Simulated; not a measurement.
# Scatterers in a Ni chain started as a zigzag, part 2 of 6

Which defect blocks the current most, and in which spin?

DFT PBE, plane waves, PAW; relaxation of a chain's period (the session's first sound run).

So far, absolute moment (μB): step 2 (relaxing the period) 2.09.

## 3. Bands of the perfect wire

This step: DFT PBE, plane waves, PAW; channels and complex bands of a perfect chain.

At the relaxed period the Bloch states of the perfect chain are found at each energy: those that move forward count the open channels, and those that decay describe how a disturbance dies away inside the wire itself. An energy step of 0.035 eV is under the 0.039 eV that the program asks for its thermal average at 300 K.

input.yaml

```yaml
crystal:
  lattice:
    - [9.0, 0.0, 0.0]
    - [0.0, 7.5, 0.0]
    - [0.0, 0.0, 2.3075237944]
  atoms:
    - { symbol: Ni, position: [0.389108038, 0.5, 0.0], spin: 0.95 }
    - { symbol: Ni, position: [0.610891962, 0.5, 0.5], spin: 0.95 }
magnetization:
  spin_polarized: true
kpoints:
  mp_grid: { grid: [1, 1, 35] }
scf:
  occupations: { method: fermi_dirac, width: 0.05 }
hamiltonian:
  xc: pbe
output:
  transmission:
    e_range: [-2, 2]
    de: 0.035
    kmesh: [1, 1]
    reduced_basis: true
    leads: [[0, 0]]
```

Command:

```bash
> dft run input.yaml --threads 4 --pin off --max-ram 8192MiB --backend cpu --events-out ev --progress --plain --runs-dir out
```

Numbers of over 12 decimals in the logs are rounded to 6 here.

Output:

```text
[...]
Crystal: 2 atoms, lattice volume = 155.758 Å³
Basis set: ecut = 420 eV, 3025 PW (Γ)
Bands: 23, of which v1, the nominal top of the filled ones, is band 18 counted from 1 (17 counted from 0)
Symmetry: 8 space group operations
[...]
k-points: 18 of 35
[...]
Starting moments: Σ|m| = 1.9 μB on 2 of 2 sites
[...]
SCF iter   1: F=—  HF=-11672.930592 eV  |F-HF|=—  |Δ(HF+E_count)|=         —  Δρ=2.73e-2 (↑2.73e-2 ↓1.64e-2)  dr2=3.97e0  dr2_m=1.13e-1  M=1.982 μB ∫|m|=2.061 μB  β_m=0.30  ethr=3.10e-3  ⟨swp⟩=6.4  Hψ=4135  notcnv=0
[...]
SCF iter  12: F=-11675.398740 eV  HF=-11675.398740 eV  |F-HF|=4.55e-10  |Δ(HF+E_count)|=   1.73e-8  Δρ=3.29e-6 (↑6.55e-7 ↓3.29e-6)  dr2=5.15e-9  dr2_m=3.93e-9  M=1.861 μB ∫|m|=2.021 μB  ethr=2.06e-11  ⟨swp⟩=2.6  Hψ=2741  notcnv=0
SCF 1 converged in 12 iterations: F = -11675.398740 eV  dr2 = 5.15e-9
[...]
transmission: 6 of 36 steps passed
transmission: 9 of 36 steps passed
[...]
transmission: 36 of 36 steps passed
SCF converged after 12 iterations
Magnetization: 1.8613 μB (18.9307 up, 17.0693 down)
Absolute magnetization: 2.0218 μB (∫|ρ↑−ρ↓|, with the PAW one-centre terms)
[...]
Per-site moments (μB) at R_I (Å): [(0.918198, 0.951025), (0.918198, 0.951025)]
Free energy (F): -11675.398740 eV
[...]
Internal energy: -11675.355624 eV  (E = F + TS)
E sigma→0 (E₀):  -11675.377182 eV
Entropy (-TS):   -0.043116 eV (-21.558 meV/atom)
Fermi energy:    -1.381425 eV
[...]
--- Band table (eV; the first three rows and the last of 36) ---
  k-point 0 ↑: bands = [... 14 lower, -2.6664, -2.4632, -2.3547, -2.1534, -1.8106, -1.7904, 0.2530, 0.5702, ... 1 higher]
  k-point 1 ↑: bands = [... 14 lower, -2.6762, -2.4568, -2.3592, -2.1793, -1.8207, -1.7751, 0.2948, 0.6164, ... 1 higher]
  k-point 2 ↑: bands = [... 14 lower, -2.7069, -2.4408, -2.3706, -2.2519, -1.9037, -1.6763, 0.4156, 0.7480, ... 1 higher]
  k-point 17 ↓: bands = [... 14 lower, -1.5140, -1.4586, -1.3610, -1.3253, 1.7740, 2.3404, 6.0178, 6.3909, ... 1 higher]
--- Transmission ---
  basis      : 595 plane waves across, 3 finite elements along
  points     : 1, standing for a mesh of 1 x 1
  filling    : by the input's occupations and mesh, since the crystals that have channels conduct as metals do. If one of these is a semiconductor, that mesh has misplaced its level
  energies   : 115 from -2.000000 to 1.990000 eV about the Fermi level, 0.035000 eV apart; the leads are filled to 0.000000 eV, and channels, transmission and decay are at -0.005000 eV
  crystal 0  : Ni2, at the sites [0, 0], period 2.3075 Å: whole cells are its period
    offset         : up to 0.0000 Å between an atom of the period and one for which it stands
    filled         : 2.3 meV under the level at which it is neutral
    channels       : 2.000000e0 up, 7.000000e0 down
    conductance    : 4.8102e14 S/m² at 300 K; may be off by some 0.0 % by where its bands' edges are placed, 0.1 % from the distance to neutral
```

Wall time 28 s (4 threads of Intel Xeon Platinum 8559C (Emerald Rapids), shared host); peak memory 0.77 GiB.

The column dr2 measures how far the density is from self-consistency, as an energy; F and HF (Harris–Foulkes) agree once it is small.

This step gave:

- energy at zero smearing: -11675.3772 eV
- total moment: 1.861 μB
- absolute moment: 2.022 μB
- channels at the energy nearest the Fermi level, spin up: 2
- channels at the energy nearest the Fermi level, spin down: 7
- conductance of the lead as this run defines it: 4.191 G₀
- band gap: 0 eV

Open channels of the lead against energy, zero at the Fermi level:

| energy (eV) | spin up | spin down |
| --- | --- | --- |
| -2.000 | 4 | 0 |
| -1.895 | 4 | 0 |
| -1.790 | 4 | 0 |
| -1.685 | 5 | 2 |
| -1.615 | 7 | 2 |
| -1.510 | 6 | 6 |
| -1.405 | 6 | 4 |
| -1.300 | 6 | 4 |
| -1.195 | 5 | 5 |
| -1.090 | 7 | 5 |
| -0.985 | 8 | 5 |
| -0.915 | 5 | 5 |
| -0.810 | 5 | 5 |
| -0.705 | 4 | 5 |
| -0.600 | 2 | 5 |
| -0.495 | 2 | 5 |
| -0.390 | 2 | 7 |
| -0.285 | 2 | 7 |
| -0.215 | 2 | 7 |
| -0.110 | 2 | 6 |
| -0.005 | 2 | 7 |
| 0.100 | 2 | 5 |
| 0.205 | 2 | 5 |
| 0.310 | 2 | 4 |
| 0.415 | 2 | 4 |
| 0.485 | 2 | 4 |
| 0.590 | 2 | 3 |
| 0.695 | 2 | 2 |
| 0.800 | 2 | 2 |
| 0.905 | 2 | 2 |
| 1.010 | 2 | 2 |
| 1.115 | 2 | 2 |
| 1.185 | 2 | 2 |
| 1.290 | 2 | 2 |
| 1.395 | 2 | 2 |
| 1.500 | 2 | 2 |
| 1.605 | 2 | 2 |
| 1.710 | 3 | 3 |
| 1.815 | 3 | 3 |
| 1.885 | 3 | 3 |

Spin up; the slowest values at each energy, most degenerate partners merged, listed up to 1.5 1/Å. Table of Im kz of the slowest decaying states by energy, zero at the Fermi level:

| energy (eV) | decay 1 (Å⁻¹) | decay 2 (Å⁻¹) | decay 3 (Å⁻¹) | decay 4 (Å⁻¹) |
| --- | --- | --- | --- | --- |
| -2.000 | 0.294 | 0.338 | 0.487 | 0.898 |
| -1.790 | 0.170 | 0.236 | 0.362 | 0.835 |
| -1.615 | 0.352 | 0.768 | 1.06 | 1.21 |
| -1.405 | 0.146 | 0.296 | 0.655 | 0.928 |
| -1.195 | 0.166 | 0.185 | 0.271 | 0.465 |
| -0.985 | 0.250 | 0.455 | 1.14 | 1.18 |
| -0.810 | 0.190 | 0.219 | 0.325 | 0.732 |
| -0.600 | 0.160 | 0.187 | 0.210 | 0.424 |
| -0.390 | 0.0605 | 0.259 | 0.352 | 0.487 |
| -0.215 | 0.180 | 0.293 | 0.430 | 0.528 |
| -0.005 | 0.241 | 0.317 | 0.503 | 0.566 |
| 0.205 | 0.274 | 0.327 | 0.563 | 0.596 |
| 0.415 | 0.292 | 0.326 | 0.614 | 0.620 |
| 0.590 | 0.298 | 0.318 | 0.636 | 0.653 |
| 0.800 | 0.297 | 0.300 | 0.650 | 0.694 |
| 1.010 | 0.271 | 0.287 | 0.660 | 0.732 |
| 1.185 | 0.238 | 0.271 | 0.665 | 0.761 |
| 1.395 | 0.179 | 0.242 | 0.667 | 0.793 |
| 1.605 | 0.0645 | 0.200 | 0.666 | 0.823 |
| 1.815 | 0.130 | 0.660 | 0.805 | 0.851 |

Spin down; the slowest values at each energy, most degenerate partners merged, listed up to 1.5 1/Å. The Im kz of the slowest decaying states by energy, zero at the Fermi level:

| energy (eV) | decay 1 (Å⁻¹) | decay 2 (Å⁻¹) | decay 3 (Å⁻¹) | decay 4 (Å⁻¹) |
| --- | --- | --- | --- | --- |
| -2.000 | 0.103 | 0.310 | 0.395 | 0.491 |
| -1.790 | 0.118 | 0.158 | 0.304 | 0.358 |
| -1.615 | 0.0849 | 0.144 | 0.275 | 0.291 |
| -1.405 | 0.160 | 0.274 | 0.377 | 0.818 |
| -1.195 | 0.309 | 0.334 | 0.746 | 1.17 |
| -0.985 | 0.329 | 0.367 | 0.652 | 1.14 |
| -0.810 | 0.302 | 0.351 | 0.539 | 1.09 |
| -0.600 | 0.207 | 0.279 | 0.297 | 1.02 |
| -0.390 | 0.122 | 0.204 | 0.927 | 1.08 |
| -0.215 | 0.0742 | 0.121 | 0.802 | 1.06 |
| -0.005 | 0.461 | 0.511 | 1.03 | 1.08 |
| 0.205 | 0.223 | 0.454 | 0.690 | 1.00 |
| 0.415 | 0.251 | 0.345 | 0.732 | 0.814 |
| 0.590 | 0.0903 | 0.356 | 0.416 | 0.860 |
| 0.800 | 0.142 | 0.161 | 0.428 | 0.484 |
| 1.010 | 0.181 | 0.186 | 0.477 | 0.542 |
| 1.185 | 0.179 | 0.202 | 0.508 | 0.584 |
| 1.395 | 0.153 | 0.204 | 0.536 | 0.629 |
| 1.605 | 0.0896 | 0.190 | 0.556 | 0.669 |
| 1.815 | 0.158 | 0.570 | 0.706 | 0.797 |

By hand: the program gives 4.8102 × 10^14 S/m² over the cell's cross-section of 67.50 Å² = 6.750 × 10^-19 m², so one cell conducts 3.247 × 10^-4 S. Divided by G0 = 2e²/h = 7.748 × 10^-5 S this is 4.19 G0, a resistance of 3.08 kΩ.

At the computed energy nearest the Fermi level there are 2 spin-up and 7 spin-down channels, and the thermal average gives 4.19 G₀.

(Part 2 of 6 ends here.)

[Logs are printed without paths, hosts, clocks, repeated set-up lines and the standing remarks that a program may print on its own settings, such as how far it seeks lower states.]

[Hosts, paths, dates, database ids (printed as entryN), source tags and the programs' standing remarks are cut or masked in the printed files.]
